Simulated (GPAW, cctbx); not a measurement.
# Reading charge transfer from structure factors

AlPb3C, Cmcm (no. 63), a = 3.6617 Å, b = 12.7882 Å, c = 10.1715 Å, α = 90.00°, β = 90.00°, γ = 90.00°.

```csv
atom,mult.,x,y,z
Pb1,4,1/2,0.4561,1/4
Pb2,8,1/2,0.1322,0.4561
Al1,4,0,0.2542,1/4
C1,4,0,0,1/2
```

The start was made by putting kin elements into a known structure type; the compound need not exist, or be stable, in this form.

Absolute values of the static structure factors of the conventional cell from DFT (PBE, GPAW) against free spherical atoms, in electrons:

| hkl | d (Å) | free atoms | crystal |
| --- | --- | --- | --- |
| 020 | 6.394 | 186.55 | 186.95 |
| 021 | 5.413 | 3.40 | 3.35 |
| 002 | 5.086 | 193.55 | 194.19 |
| 022 | 3.980 | 242.68 | 241.49 |
| 110 | 3.520 | 98.17 | 96.96 |
| 111 | 3.327 | 158.38 | 158.34 |
| 040 | 3.197 | 387.08 | 386.02 |
| 041 | 3.050 | 283.14 | 283.26 |
| 023 | 2.995 | 577.45 | 577.42 |
| 112 | 2.894 | 588.68 | 587.49 |

**Question.** Which way does charge move, and which reflections show it best?

Project each element's phase sum on the total phase. |F| rises if density moves to atoms that scatter in phase and falls if it moves to atoms that scatter against it; the rule is for low angles, since changes of shape take over beyond. Where all elements are in phase the terms compete, and the compactness of the donor's and the acceptor's density matters too.

| hkl | Pb in phase | Al in phase | C in phase | change (e) | (%) |
| --- | --- | --- | --- | --- | --- |
| 020 | +2.7 | -4.0 | +4.0 | +0.40 | +0.2 |
| 021 | +0.1 | -0.2 | 0.0 | -0.05 | -1.4 |
| 002 | +2.8 | -4.0 | +4.0 | +0.64 | +0.3 |
| 022 | +4.0 | -4.0 | -4.0 | -1.19 | -0.5 |
| 110 | +1.5 | +0.1 | -4.0 | -1.21 | -1.2 |
| 111 | +2.7 | -4.0 | 0.0 | -0.04 | 0.0 |
| 040 | +6.1 | -4.0 | -4.0 | -1.06 | -0.3 |
| 041 | +4.0 | -0.4 | 0.0 | +0.12 | 0.0 |

Low-angle reflections that set elements apart and change by more than 0.05 e: 020, 002, 022, 110, 040 and 041 (021 and 111 hardly move and tell little). The signs fit a gain of density on Al and C and a loss on Pb, apart from 041. The best witness is 110, -1.2 %, where C enters with -4.0. The real-space density agrees: Voronoi charges Pb +0.17, Al -0.07, C -0.43 e. The shortest bond, Pb–C, has Δρ = +0.04 e/Å³ at its midpoint.

Measured cost of the runs behind these results (AlPb3C), on shared hosts:

| program | run | level | atoms | k-mesh | cutoff | hardware | wall time |
| --- | --- | --- | --- | --- | --- | --- | --- |
| GPAW | relaxation | PBE | 10 | 5×5×2 | 670 eV | 4 MPI ranks of Arm Neoverse V1 | 28 min |
| GPAW | SCF and density | PBE | 10 | 7×7×3 | 550 eV | 4 MPI ranks of Arm Neoverse V1 | 3.2 min |
| cctbx | structure factors | – | – | – | – | 1 thread of Arm Neoverse V1 | 0.57 s |

Each time is that of one step. Some steps read the files of earlier runs, which need not all be listed here.

[Outputs are excerpts: Python notices, other lines and further rows are left out; steps that failed or that the build refused (PBEsol, TPSS) are not shown.]

[Logs are printed without paths, hosts, clocks, repeated set-up lines and the standing remarks that a program may print on its own settings, such as how far it seeks lower states.]
